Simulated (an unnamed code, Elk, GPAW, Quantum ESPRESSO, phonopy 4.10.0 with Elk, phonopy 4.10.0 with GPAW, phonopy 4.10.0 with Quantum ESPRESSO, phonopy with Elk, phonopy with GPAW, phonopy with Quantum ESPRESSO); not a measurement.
# CaRe (Pm-3m): modes at Γ in several programs

Wanted: relaxed cell and Γ modes of CaRe (Pm-3m), from more than one program.

Main program and level: Quantum ESPRESSO 7.5; DFT PBEsol, plane waves, GBRV ultrasoft pseudopotentials (first level).

Report form: the programs' logs are mostly left out.

The structure was built from a prototype and need not be the compound's stable phase.

## Step 1: The structure

It takes space group Pm-3m (No. 221, cubic). The conventional cell has a = 3.779 Å, b = 3.779 Å, c = 3.779 Å, α = 90.00°, β = 90.00°, γ = 90.00°. Nearest to Ca lie 8 Re at 3.27 Å. Re has 8 Ca at 3.27 Å nearest. Farther neighbours are not listed.

## Step 2: A probe with smearing

A cheap run with smearing and empty bands tells whether the crystal has a gap, which sets the smearing width and the k meshes later on.

This step: DFT PBEsol, scalar-relativistic, plane waves, PAW; PAW set soft_1 (unnamed code).

Contents of input.yaml:

```yaml
crystal:
  lattice:
    - [3.77882964, 0.0, 0.0]
    - [0.0, 3.77882964, 0.0]
    - [0.0, 0.0, 3.77882964]
  atoms:
    - { symbol: Ca, position: [0.0, 0.0, 0.0] }
    - { symbol: Re, position: [0.5, 0.5, 0.5] }
kpoints:
  mp_grid: { grid: [6, 6, 6] }
hamiltonian:
  xc: pbesol
  pseudopotentials: { kind: paw, paw: { folder: soft_1 }, xc_functional: pbe }
scf:
  occupations: { method: gaussian, width: 0.1 }
output:
  forces: true
  stress: true
  eigenvalues: true
```

Launch:

```console
$ dft run input.yaml --threads 2 --pin off --max-ram 5120MiB --backend cpu --events-out ev --progress --plain --runs-dir out
```

Elapsed: 0.7 s, on 2 threads of Intel Xeon at 2.60GHz (Ice Lake), shared host; peak memory 0.35 GiB.

Numbers from this step:

```yaml
pressure: -14.61 GPa
volume_per_atom: 26.98 Å³
gap_on_the_k_mesh: 0 eV
```

No gap opens on this mesh, so smearing is kept; the start stands at -15 GPa.

## Step 3: Relaxing the cell, Quantum ESPRESSO PBEsol

A level has its own equilibrium cell, which is sought here; levels that aren't relaxed below take the first one's cell. Plane waves with GBRV ultrasoft potentials: the basis doesn't move with the atoms and converges with the cutoff.

This step: DFT PBEsol, plane waves, GBRV ultrasoft pseudopotentials (Quantum ESPRESSO 7.5).

Contents of relax.py:

```python
import os
import numpy as np
from ase.io import read, write
from ase.calculators.espresso import Espresso, EspressoProfile
from ase.constraints import FixSymmetry
from ase.optimize import BFGS
from ase.filters import FrechetCellFilter

def calculator(label):
    return Espresso(profile=EspressoProfile(command='mpirun -n 2 pw.x -nk 2', pseudo_dir=os.path.abspath('pseudo')), directory=label,
                    pseudopotentials={'Ca': 'Ca.upf', 'Re': 'Re.upf'}, kpts=(12, 12, 12),
                    input_data=dict(ecutwfc=54.0, ecutrho=324.0, occupations='smearing', smearing='fd', degauss=0.00735, conv_thr=1e-10,
                                    mixing_beta=0.7, electron_maxstep=200, tprnfor=True, tstress=True))

atoms = read('POSCAR')
atoms.set_constraint(FixSymmetry(atoms, symprec=1e-3))
atoms.calc = calculator('relax')
opt = BFGS(FrechetCellFilter(atoms), trajectory='relax.traj')
if not opt.run(fmax=0.002, steps=80):
    raise RuntimeError('relaxation not converged')
print('cell', atoms.cell.cellpar().round(4), 'volume per atom', round(atoms.get_volume() / len(atoms), 4))
```

Contents of POSCAR:

```
Ca Re
 1.0000000000000000
     3.7788296400000001    0.0000000000000000    0.0000000000000000
     0.0000000000000000    3.7788296400000001    0.0000000000000000
     0.0000000000000000    0.0000000000000000    3.7788296400000001
 Ca  Re 
   1   1
Direct
  0.0000000000000000  0.0000000000000000  0.0000000000000000
  0.5000000000000000  0.5000000000000000  0.5000000000000000
```

Launch:

```console
$ python relax.py
```

The steps of the relaxation:

| step | energy less that of the first step (eV) | volume (Å³) |
| --- | --- | --- |
| 1 | 0.0000 | 53.96 |
| 2 | -0.2473 | 51.16 |
| 3 | -0.8730 | 37.90 |
| 4 | -0.8856 | 39.57 |
| 5 | -0.8863 | 39.17 |
| 6 | -0.8863 | 39.16 |

| conventional cell, symmetrised | before | after | change |
| --- | --- | --- | --- |
| a (Å) | 3.779 | 3.396 | -10.1 % |
| b (Å) | 3.779 | 3.396 | -10.1 % |
| c (Å) | 3.779 | 3.396 | -10.1 % |
| volume (Å³/atom) | 26.98 | 19.58 | -27.4 % |

Final coordinates:

```cif
data_structure
_symmetry_space_group_name_H-M 'P 1'
_symmetry_Int_Tables_number 1
_cell_length_a 3.3958
_cell_length_b 3.3958
_cell_length_c 3.3958
_cell_angle_alpha 90.000
_cell_angle_beta 90.000
_cell_angle_gamma 90.000
_cell_volume 39.16
loop_
_atom_site_label
_atom_site_type_symbol
_atom_site_fract_x
_atom_site_fract_y
_atom_site_fract_z
_atom_site_occupancy
Ca1 Ca 0.00000 0.00000 0.00000 1
Re2 Re 0.50000 0.50000 0.50000 1
```

Numbers from this step:

```
volume per atom : 19.58 Å³
```

The cutoff is raised for this step, since the stress converges more slowly than the forces and a low one would shrink the cell.

## Step 4: Forces on displaced atoms, Quantum ESPRESSO PBEsol (own cell)

At the zone centre all cells move alike, so single atoms of the unit cell are moved, by 0.01 Å along the few directions that symmetry leaves unlike.

Contents of forces.py:

```python
import os
import numpy as np
from ase.io import read, write
from ase.calculators.espresso import Espresso, EspressoProfile
from glob import glob

def calculator(label):
    return Espresso(profile=EspressoProfile(command='mpirun -n 2 pw.x -nk 2', pseudo_dir=os.path.abspath('pseudo')), directory=label,
                    pseudopotentials={'Ca': 'Ca.upf', 'Re': 'Re.upf'}, kpts=(12, 12, 12),
                    input_data=dict(ecutwfc=40.0, ecutrho=240.0, occupations='smearing', smearing='fd', degauss=0.00735, conv_thr=1e-10,
                                    mixing_beta=0.7, electron_maxstep=200, tprnfor=True, tstress=False))

forces = []
for name in sorted(glob('POSCAR-*')):
    atoms = read(name, format='vasp')
    atoms.calc = calculator(name.replace('POSCAR', 'disp'))
    forces.append(atoms.get_forces())
    print(name, 'energy', round(atoms.get_potential_energy(), 6), 'eV  largest force', round(float(abs(forces[-1]).max()), 5), 'eV/A', flush=True)
np.save('forces.npy', np.array(forces))
```

Contents of POSCAR:

```
Ca Re
 1.0000000000000000
     3.3957830000000011    0.0000000000000000    0.0000000000000000
     0.0000000000000000    3.3957830000000011    0.0000000000000000
     0.0000000000000000    0.0000000000000000    3.3957830000000011
 Ca  Re 
   1   1
Direct
  0.0000000000000000  0.0000000000000000  0.0000000000000000
  0.5000000000000000  0.5000000000000000  0.5000000000000000
```

Contents of displace.py:

```python
import phonopy
from phonopy.interface.calculator import read_crystal_structure, write_supercells_with_displacements

cell, info = read_crystal_structure('POSCAR', interface_mode='vasp')
ph = phonopy.Phonopy(cell, supercell_matrix=[1, 1, 1], primitive_matrix='P')
ph.generate_displacements(distance=0.01)
write_supercells_with_displacements('vasp', ph.supercell, ph.supercells_with_displacements)
ph.save('phonopy_disp.yaml')
print(len(ph.supercells_with_displacements), 'displaced supercells of', len(ph.supercell), 'atoms')
```

Launch:

```console
$ python displace.py
$ python forces.py
```

The largest force component is 0.068 eV/Å. The forces are taken at 40 Ry, well under the cutoff of the relaxation, so they carry a larger basis error.

## Step 5: Force constants by phonopy, Quantum ESPRESSO PBEsol (own cell)

Forces over shifts give the constants, symmetry fills in the rest, and the drift of the forces is removed so that the acoustic modes vanish at Γ.

Contents of phonons.py:

```python
import numpy as np
import phonopy

ph = phonopy.load('phonopy_disp.yaml', produce_fc=False, is_nac=False)
f = np.load('forces.npy')
ph.forces = f - f.mean(axis=1, keepdims=True)
ph.produce_force_constants()
ph.symmetrize_force_constants()
ph.run_qpoints([[0, 0, 0]])
print('THz', np.round(ph.qpoints.frequencies[0], 3))
ph.set_irreps([0, 0, 0], degeneracy_tolerance=0.05)
ph.show_irreps()
```

Launch:

```console
$ python phonons.py
```

Numbers from this step:

- highest optical zone-centre mode (no LO-TO term): 236.3 cm⁻¹
- lowest optical zone-centre mode: 236.3 cm⁻¹

No LO-TO term; unit eigenvectors of the mass-weighted matrix. The modes at Γ (shares of kinetic energy by element, %):

| mode | frequency (cm⁻¹) | symmetry | Ca % | Re % |
| --- | --- | --- | --- | --- |
| 1 | 0.0 | T1u | 18 | 82 |
| 2 | 0.0 | T1u | 18 | 82 |
| 3 | 0.0 | T1u | 18 | 82 |
| 4 | 236.3 | T1u | 82 | 18 |
| 5 | 236.3 | T1u | 82 | 18 |
| 6 | 236.3 | T1u | 82 | 18 |

Displacements in mode 5 (236.3 cm⁻¹), the largest set to 1:
```
Ca1  0.00  0.00  1.00
Re2  0.00  0.00 -0.22
```

The lowest optical mode at Γ lies at 236 cm⁻¹.

## Step 6: Displaced cells, GPAW LDA

Plane waves don't move with the atoms and converge with the cutoff; the PAW setups add fixed atomic parts.

This step: DFT LDA, scalar-relativistic, plane waves, GPAW PAW setups (GPAW 26.7.0).

Contents of forces.py:

```python
import os
import numpy as np
from ase.io import read, write
from gpaw import GPAW, PW, FermiDirac
from glob import glob
from ase.parallel import parprint, world

def calculator(label):
    return GPAW(mode=PW(500), xc='LDA', kpts={'size': (12, 12, 12), 'gamma': True}, occupations=FermiDirac(0.1),
                convergence={'forces': 1e-4, 'density': 1e-7}, maxiter=200, txt=label + '.txt')

forces = []
for name in sorted(glob('POSCAR-*')):
    atoms = read(name, format='vasp')
    atoms.calc = calculator(name.replace('POSCAR', 'disp'))
    forces.append(atoms.get_forces())
    parprint(name, 'energy', round(atoms.get_potential_energy(), 6), 'eV  largest force', round(float(abs(forces[-1]).max()), 5), 'eV/A', flush=True)
if world.rank == 0:
    np.save('forces.npy', np.array(forces))
```

POSCAR is that of step 4.

displace.py is that of step 4.

Launch:

```console
$ python displace.py
$ mpirun -n 2 gpaw python forces.py
```

Numbers from this step:

| Property | Result |
| --- | --- |
| net force left over, by displaced cell | 0, 0 eV/Å |

The largest force component is 0.065 eV/Å.

## Step 7: Force constants by phonopy, GPAW LDA

phonons.py is that of step 5.

Launch:

```console
$ python phonons.py
```

Worked out from the results:

| Property | Result |
| --- | --- |
| highest optical zone-centre mode (no LO-TO term) | 231.6 cm⁻¹ |
| lowest optical zone-centre mode | 231.6 cm⁻¹ |

No LO-TO term; unit eigenvectors of the mass-weighted matrix. The modes at Γ (shares of kinetic energy by element, %):

| mode | frequency (cm⁻¹) | symmetry | Ca % | Re % |
| --- | --- | --- | --- | --- |
| 1 | 0.0 | T1u | 18 | 82 |
| 2 | 0.0 | T1u | 18 | 82 |
| 3 | 0.0 | T1u | 18 | 82 |
| 4 | 231.6 | T1u | 82 | 18 |
| 5 | 231.6 | T1u | 82 | 18 |
| 6 | 231.6 | T1u | 82 | 18 |

The highest optical mode goes from 236 cm⁻¹ in the first level to 232 cm⁻¹ in the same cell, which was relaxed with PBEsol and not with LDA.

## Step 8: Side by side: Quantum ESPRESSO PBEsol GBRV ultrasoft 40 (own cell) and GPAW LDA 500

Both runs label their modes, so like is set beside like.

Numbers from this step:

- root-mean-square difference: 4.76 cm⁻¹
- largest difference: 4.76 cm⁻¹

Optical modes, paired by symmetry label. Frequencies side by side, by row:

| q (reciprocal lattice) | mode | Quantum ESPRESSO PBEsol GBRV ultrasoft 40 (own cell) (cm⁻¹) | GPAW LDA 500 (cm⁻¹) |
| --- | --- | --- | --- |
| 0 0 0 | 4 | 236.3 | 231.6 |
| 0 0 0 | 5 | 236.3 | 231.6 |
| 0 0 0 | 6 | 236.3 | 231.6 |

The largest difference on the solved modes is 4.8 cm⁻¹, 2.0 % of the first level's highest frequency, on a mode that goes from 236 to 232 cm⁻¹.

## Step 9: Forces on displaced atoms, Elk PBEsol

An all-electron basis needs no pseudopotential; its forces carry a basis error. Each shift is made both ways, which removes forces left at rest.

This step: DFT PBEsol, all-electron LAPW, scalar-relativistic valence (Elk 11.2.3 (patched)).

Contents of forces.py:

```python
import os
import numpy as np
from ase.io import read, write
from ase.calculators.elk import ELK, ElkProfile
from glob import glob

def calculator(label):
    return ELK(profile=ElkProfile(command='elk', sppath=os.path.abspath('species') + '/'), directory=label, tasks=[0], xctype=22, ngridk=np.array((12, 12, 12)),
               rgkmax=7.5, gmaxvr=14.0, lmaxo=8, lmaxapw=10, stype=3, swidth=0.00367, epspot=1e-8, epsengy=1e-6, maxscl=200, mixtype=3, nempty=6)

forces = []
for name in sorted(glob('POSCAR-*')):
    atoms = read(name, format='vasp')
    atoms.calc = calculator(name.replace('POSCAR', 'disp'))
    forces.append(atoms.get_forces())
    print(name, 'energy', round(atoms.get_potential_energy(), 6), 'eV  largest force', round(float(abs(forces[-1]).max()), 5), 'eV/A', flush=True)
np.save('forces.npy', np.array(forces))
```

POSCAR is that of step 6.

displace.py: that of step 6 with these lines changed.

```diff
@@ -5,3 +5,3 @@
 ph = phonopy.Phonopy(cell, supercell_matrix=[1, 1, 1], primitive_matrix='P')
-ph.generate_displacements(distance=0.01)
+ph.generate_displacements(distance=0.03, is_plusminus=True)
 write_supercells_with_displacements('vasp', ph.supercell, ph.supercells_with_displacements)
```

Launch:

```console
$ python displace.py
$ OMP_NUM_THREADS=2 python forces.py
```

Worked out from the results:

| Property | Result |
| --- | --- |
| net force left over, by displaced cell | 0, 0, 0, 0 eV/Å |

The largest force component is 0.22 eV/Å.

## Step 10: Force constants by phonopy, Elk PBEsol

phonons.py is that of step 7.

Launch:

```console
$ python phonons.py
```

Numbers from this step:

```
highest optical zone-centre mode (no LO-TO term) : 244.7 cm⁻¹
lowest optical zone-centre mode                  : 244.7 cm⁻¹
```

No LO-TO term; unit eigenvectors of the mass-weighted matrix. The modes at Γ (shares of kinetic energy by element, %):

| mode | frequency (cm⁻¹) | symmetry | Ca % | Re % |
| --- | --- | --- | --- | --- |
| 1 | 0.0 | T1u | 18 | 82 |
| 2 | 0.0 | T1u | 18 | 82 |
| 3 | 0.0 | T1u | 18 | 82 |
| 4 | 244.7 | T1u | 82 | 18 |
| 5 | 244.7 | T1u | 82 | 18 |
| 6 | 244.7 | T1u | 82 | 18 |

The highest optical mode goes from 236 cm⁻¹ in the first level to 245 cm⁻¹ in the same cell.

## Step 11: Side by side: Quantum ESPRESSO PBEsol GBRV ultrasoft 40 (own cell) and Elk PBEsol

Numbers from this step:

* root-mean-square difference: 8.31 cm⁻¹
* largest difference: 8.31 cm⁻¹

Optical modes, paired by symmetry label. Frequencies side by side, by row:

| q (reciprocal lattice) | mode | Quantum ESPRESSO PBEsol GBRV ultrasoft 40 (own cell) (cm⁻¹) | Elk PBEsol (cm⁻¹) |
| --- | --- | --- | --- |
| 0 0 0 | 4 | 236.3 | 244.7 |
| 0 0 0 | 5 | 236.3 | 244.7 |
| 0 0 0 | 6 | 236.3 | 244.7 |

The largest difference on the solved modes is 8.3 cm⁻¹, 3.5 % of the first level's highest frequency, on a mode that goes from 236 to 245 cm⁻¹.

## Step 12: All levels side by side

Results are set side by side.

Optical modes at the zone centre, no LO-TO term. Levels:

| level | volume (Å³/atom) | highest (cm⁻¹) | median (cm⁻¹) | lowest optical (cm⁻¹) | imaginary modes |
| --- | --- | --- | --- | --- | --- |
| Quantum ESPRESSO PBEsol GBRV ultrasoft 40 (own cell) | 19.58 | 236.3 | 236.3 | 236.3 | 0 |
| GPAW LDA 500 | 19.58 | 231.6 | 231.6 | 231.6 | 0 |
| Elk PBEsol | 19.58 | 244.7 | 244.7 | 244.7 | 0 |

The highest mode spans 231.6 to 244.7 cm⁻¹ over the rows.

## Step 13: Summary of results

- space group after relaxation: Pm-3m
- highest and lowest optical mode, Quantum ESPRESSO PBEsol GBRV ultrasoft 40 (own cell): 236 and 236 cm⁻¹
- highest and lowest optical mode, GPAW LDA 500: 232 and 232 cm⁻¹
- highest and lowest optical mode, Elk PBEsol: 245 and 245 cm⁻¹
- highest optical zone-centre mode (no LO-TO term) (first level): 236.3 cm⁻¹

In words: With Quantum ESPRESSO PBEsol the optical modes of CaRe at the zone centre lie at 236 cm⁻¹, so it is stable at Γ. In the first level's cell, GPAW LDA 500 misses Quantum ESPRESSO PBEsol GBRV ultrasoft 40 by 2.0 %, and Elk PBEsol, the farthest, misses it by 3.5 % of its highest frequency (root mean square). GPAW LDA 500 and Elk PBEsol stand 5.5 % apart by the same measure. Elk is the one all-electron program here; Quantum ESPRESSO PBEsol GBRV ultrasoft 40 (own cell) comes nearest to it, within 3.5 %. No row of the table has an imaginary mode at the zone centre; other wavevectors were not solved. These are harmonic frequencies at zero temperature: anharmonic shifts and linewidths and thermal expansion are left out. Spin-orbit coupling is left out, which can matter for the heavy elements here. In a metal the frequencies hang on the k mesh and the smearing, most of all near Kohn anomalies. The runs are without spin polarisation, although the cell has an odd electron count or an open d or f shell, so a magnetic state was not tested. The unnamed code's run uses PAW files made for PBE under another functional. The structure is a hypothetical one, built on a prototype. The electrons are smeared by 0.1 eV in the forces, which acts like an electron temperature; in a metal or semimetal, modes can move by several per cent with it and with the k mesh.

[Host names and launcher messages were left out of these logs when they were recorded.]

[Logs are printed without paths, hosts, clocks, repeated set-up lines and the standing remarks that a program may print on its own settings, such as how far it seeks lower states.]

[Hosts, paths, dates, database ids (printed as entryN), source tags and the programs' standing remarks are cut or masked in the printed files.]
